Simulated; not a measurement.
# BN (honeycomb monolayer): converging the G0W0 gap, part 2 of 2

Aim: see how the G0W0 gap of BN (honeycomb monolayer) on PBE moves with empty bands and screening cutoff, and what each rung costs.

G0W0 on PBE, plane waves, PAW. Known limits of the many-body steps: not at the basis limit; coarse mesh for a sheet.

So far. Step 5 (609 empty bands, screening to 165 eV): Against the run with 12×12×1 mesh, 331 empty bands, screening to 110 eV, the gap moves by +0.18 eV.

## Step 6: Changing the k mesh: 6×6×1 mesh, 154 empty bands, screening to 66 eV

Only the mesh changes. It samples the long-range screening, which converges on its own terms. Bands and cutoff differ from the step before, so it is read against an earlier run that matches them.

Input file input.yaml:

```yaml
crystal:
  lattice:
    - [2.5113596671, 0.0, 0.0]
    - [-1.2556798335, 2.1749012698, 0.0]
    - [0.0, 0.0, 23.2]
  atoms:
    - { symbol: B, position: [0.3333333333, 0.6666666667, 0.4999996742] }
    - { symbol: "N", position: [0.6666666667, 0.3333333333, 0.5000003258] }
  periodic: [true, true, false]
kpoints:
  mp_grid: { grid: [6, 6, 1] }
hamiltonian:
  xc: pbe
  pseudopotentials: { kind: paw, paw: { folder: "./paw" } }
scf:
  occupations: { method: fixed }
gw:
  n_empty_bands: 154
  ecut_chi: 66.0
  qp_bands: [v2, c2]
  qp_kpoints: band_edges
  screening: { model: contour_deformation }
```

Launch:

```sh
> dft run input.yaml --threads 3 --pin off --max-ram 92160MiB --backend cuda --events-out ev --progress --plain --runs-dir out --devices 1 --max-vram 13GiB
```

Numbers of over 12 decimals in the logs are rounded to 6 here.

The program printed:

```text
[...]
GPUs: using 1 of 1 available (devices: 1).
[...]
GPU FFT provider: cuFFT
GPU libraries: cuBLAS 13.8.2, cuFFT 12.4.0, cuSOLVER 12.3.4
Crystal: 2 atoms, lattice volume = 126.717 Å³
Basis set: ecut = 420 eV, 2471 PW (Γ)
Bands: 8, of which v1, the nominal top of the filled ones, is band 4 counted from 1 (3 counted from 0)
Symmetry: 12 space group operations
[...]
1     6      0.6072    -0.7916    -0.9798    -2.1584  0.9336     0.9952     0.9941  root
[...]
6     3    -12.9717   -23.9015     5.0671   -17.2967  0.7320   -14.5800   -14.5095  root
     6     4     -5.8184   -20.6114     2.4519   -17.1762  0.7942    -6.8147    -6.8017  root
     6     5     -1.1546    -6.0530    -3.8161   -11.4614  0.8159     0.4749     0.4377  root
     6     6      6.5330    -2.4724    -3.2409    -6.7903  0.8760     7.5203     7.6100  root
[key lines of the parts left out:]
SCF converged after 8 iterations
Free energy (F): -542.434036 eV
Fermi energy:    -5.818395 eV
```

Run time: 19 s. Hardware: 1 × NVIDIA H100 80GB HBM3 (shared by 6 runs) with 3 threads of AMD EPYC 7R13 (Zen 3), shared host; peak memory 1.1 GiB; 5.8 s of CPU time.

Numbers from this step:

```
bands summed                                 : 158
plane waves in the screening matrix          : 169
G0W0 gap on the mesh                         : 6.307 eV
k of the valence top                         : 0.3333, 0.3333, 0
k of the conduction bottom                   : 0, 0, 0
starting gap on the mesh                     : 4.664 eV
least direct G0W0 gap on the computed points : 7.239 eV
```

Against the run with 12×12×1 mesh, 154 empty bands, screening to 66 eV, the gap moves by −0.002 eV.

## Step 7: Changing the k mesh: 3×3×1 mesh, 154 empty bands, screening to 66 eV

Edit input.yaml of step 6 so:

```diff
@@ -10,3 +10,3 @@
 kpoints:
-  mp_grid: { grid: [6, 6, 1] }
+  mp_grid: { grid: [3, 3, 1] }
 hamiltonian:
```

The program printed:

```text
[...]
GPUs: using 1 of 1 available (devices: 1).
[...]
GPU FFT provider: cuFFT
GPU libraries: cuBLAS 13.8.2, cuFFT 12.4.0, cuSOLVER 12.3.4
Crystal: 2 atoms, lattice volume = 126.717 Å³
Basis set: ecut = 420 eV, 2471 PW (Γ)
Bands: 8, of which v1, the nominal top of the filled ones, is band 4 counted from 1 (3 counted from 0)
Symmetry: 12 space group operations
[...]
1     5      1.2165    -7.0302    -3.9576   -12.5990  0.7905     2.8900     2.8276  root
     1     6      2.2167    -2.1099    -2.2891    -5.0594  0.8686     2.8835     2.8770  root
     2     3    -12.9436   -23.8177     5.1535   -17.2834  0.7246   -14.3804   -14.3244  root
     2     4     -5.7727   -20.8691     2.8462   -17.1603  0.7732    -6.6497    -6.6352  root
     2     5     -1.1556    -5.7522    -4.2401   -11.4287  0.7945     0.3251     0.2808  root
     2     6      6.5189    -2.4798    -3.4769    -6.7950  0.8228     7.3710     7.3572  root
[key lines of the parts left out:]
SCF converged after 7 iterations
Free energy (F): -542.333227 eV
Fermi energy:    -5.772692 eV
```

The job ended after 15 s (1 × NVIDIA H100 80GB HBM3 (shared by 6 runs) with 3 threads; peak memory 1 GiB; 3.7 s of CPU time).

This step gave:

```yaml
bands_summed: 158
plane_waves_in_the_screening_matrix: 169
g0w0_gap_on_the_mesh: 5.961 eV
k_of_the_valence_top: 0.3333, 0.3333, 0
k_of_the_conduction_bottom: 0, 0, 0
starting_gap_on_the_mesh: 4.617 eV
least_direct_g0w0_gap_on_the_computed_points: 6.916 eV
```

Against the run with 6×6×1 mesh, 154 empty bands, screening to 66 eV, the gap moves by −0.35 eV, while the start moved by −0.05 eV.

## Step 8: Changing the k mesh: 18×18×1 mesh, 154 empty bands, screening to 66 eV

Edit input.yaml of step 7 so:

```diff
@@ -10,3 +10,3 @@
 kpoints:
-  mp_grid: { grid: [3, 3, 1] }
+  mp_grid: { grid: [18, 18, 1] }
 hamiltonian:
```

The program printed:

```text
[...]
GPUs: using 1 of 1 available (devices: 1).
[...]
GPU FFT provider: cuFFT
GPU libraries: cuBLAS 13.8.2, cuFFT 12.4.0, cuSOLVER 12.3.4
Crystal: 2 atoms, lattice volume = 126.717 Å³
Basis set: ecut = 420 eV, 2471 PW (Γ)
Bands: 8, of which v1, the nominal top of the filled ones, is band 4 counted from 1 (3 counted from 0)
Symmetry: 12 space group operations
[...]
1     6     -0.1336    -0.6025    -0.8877    -1.8159  0.9402     0.1925     0.1919  root
[...]
36     3    -12.9720   -23.9063     5.0590   -17.2967  0.7312   -14.5890   -14.5226  root
    36     4     -5.8182   -20.5633     2.4157   -17.1766  0.7961    -6.8013    -6.7892  root
    36     5     -1.1546    -6.1003    -3.7740   -11.4613  0.8178     0.4676     0.4324  root
    36     6      6.5334    -2.4724    -3.2564    -6.7901  0.8896     7.5934     7.5947  root
[key lines of the parts left out:]
SCF converged after 7 iterations
Free energy (F): -542.434244 eV
Fermi energy:    -5.818246 eV
```

Elapsed: 58 s, on 1 × NVIDIA H100 80GB HBM3 (shared by 6 runs) with 3 threads; peak memory 1.5 GiB; 84 s of CPU time.

Numbers from this step:

```yaml
bands_summed: 158
plane_waves_in_the_screening_matrix: 169
g0w0_gap_on_the_mesh: 6.308 eV
k_of_the_valence_top: 0.3333, 0.3333, 0
k_of_the_conduction_bottom: 0, 0, 0
starting_gap_on_the_mesh: 4.664 eV
least_direct_g0w0_gap_on_the_computed_points: 7.222 eV
```

Against the run with 3×3×1 mesh, 154 empty bands, screening to 66 eV, the gap moves by +0.35 eV, while the start moved by +0.05 eV.

## Step 9: The runs together

Times are wall times on 1 × NVIDIA H100 80GB HBM3 (shared by 6 runs) with 3 threads of AMD EPYC 7R13 (Zen 3), shared host, good to a factor of about two.

```
   mesh        files            frequency  bands summed  cutoff (eV)  start (eV)  G0W0 (eV)  time  host memory (GiB)
12×12×1  default PAW  contour deformation            58           33       4.664      6.097  24 s                1.0
12×12×1  default PAW  contour deformation           158           66       4.664      6.308  30 s                1.2
12×12×1  default PAW  contour deformation           335          110       4.664      6.579  36 s                1.8
12×12×1  default PAW  contour deformation           613          165       4.664      6.758  55 s                3.1
  6×6×1  default PAW  contour deformation           158           66       4.664      6.307  19 s                1.1
  3×3×1  default PAW  contour deformation           158           66       4.617      5.961  15 s                1.0
18×18×1  default PAW  contour deformation           158           66       4.664      6.308  58 s                1.5
```

The parts of the quasiparticle energy at the two band edges (eV; QP = start + Σx + Σc − Vxc):

```
      run               edge  start      Σx     Σc     Vxc     Z     QP
 58 bands        valence top  -5.82  -20.57   2.65  -17.18  0.81  -6.56
 58 bands  conduction bottom  -1.12   -1.46  -1.71   -3.84  0.90  -0.46
158 bands        valence top  -5.82  -20.57   2.42  -17.18  0.80  -6.79
158 bands  conduction bottom  -1.12   -1.46  -1.73   -3.84  0.90  -0.48
335 bands        valence top  -5.82  -20.57   2.14  -17.18  0.79  -7.07
335 bands  conduction bottom  -1.12   -1.46  -1.74   -3.84  0.90  -0.49
613 bands        valence top  -5.82  -20.57   1.95  -17.18  0.79  -7.26
613 bands  conduction bottom  -1.12   -1.46  -1.75   -3.84  0.90  -0.50
```

 Where G0W0 reorders the edges (58 bands, 158 bands, 335 bands and 613 bands), the two states listed lie further apart at the start than the starting gap.

## Step 10: Outcome

```yaml
58_bands_33_ev: 6.097 eV
158_bands_66_ev: 6.308 eV
335_bands_110_ev: 6.579 eV
613_bands_165_ev: 6.758 eV
estimated_limit_in_bands_and_cutoff: 6.97 eV
mesh_and_start: 12×12×1, PBE
```

A line in one over the bands through the two highest rungs gives 6.97 eV, +0.21 eV from the top rung; the pair below gives 6.82 eV, so the estimate is still climbing. The rungs stand 0.88 eV (58 bands), 0.66 eV (158 bands), 0.39 eV (335 bands) and 0.21 eV (613 bands) from it. From 58 to 613 bands the gap moves by +0.66 eV while the time grows 2.3-fold. Σc changes by −0.70 eV at the valence top and −0.04 eV at the conduction bottom, so the valence edge carries most of the change. On the 6×6×1 mesh in place of 12×12×1 the gap differs by −0.002 eV, of which +0.0001 eV is already in the start. On the 3×3×1 mesh in place of 12×12×1 the gap differs by −0.35 eV, of which −0.05 eV is already in the start. On the 18×18×1 mesh in place of 12×12×1 the gap differs by −0.0001 eV, of which +0.00 eV is already in the start. The mesh in the plane is coarse for a sheet; gap and any exciton binding can still move on denser ones.

[Paths, hosts, dates, memory and timing lines, banners, echoed tables and standing remarks are left out of the program output.]

[Logs are printed without paths, hosts, clocks, repeated set-up lines and the standing remarks that a program may print on its own settings, such as how far it seeks lower states.]

[Runs of the session that timed out or met a known fault of the program may be left out.]

[Cells called generated may have been cut or substituted from an entry of the Crystallography Open Database or the Materials Project.]

[Hosts, paths, dates, database ids (printed as entryN), source tags and the programs' standing remarks are cut or masked in the printed files.]
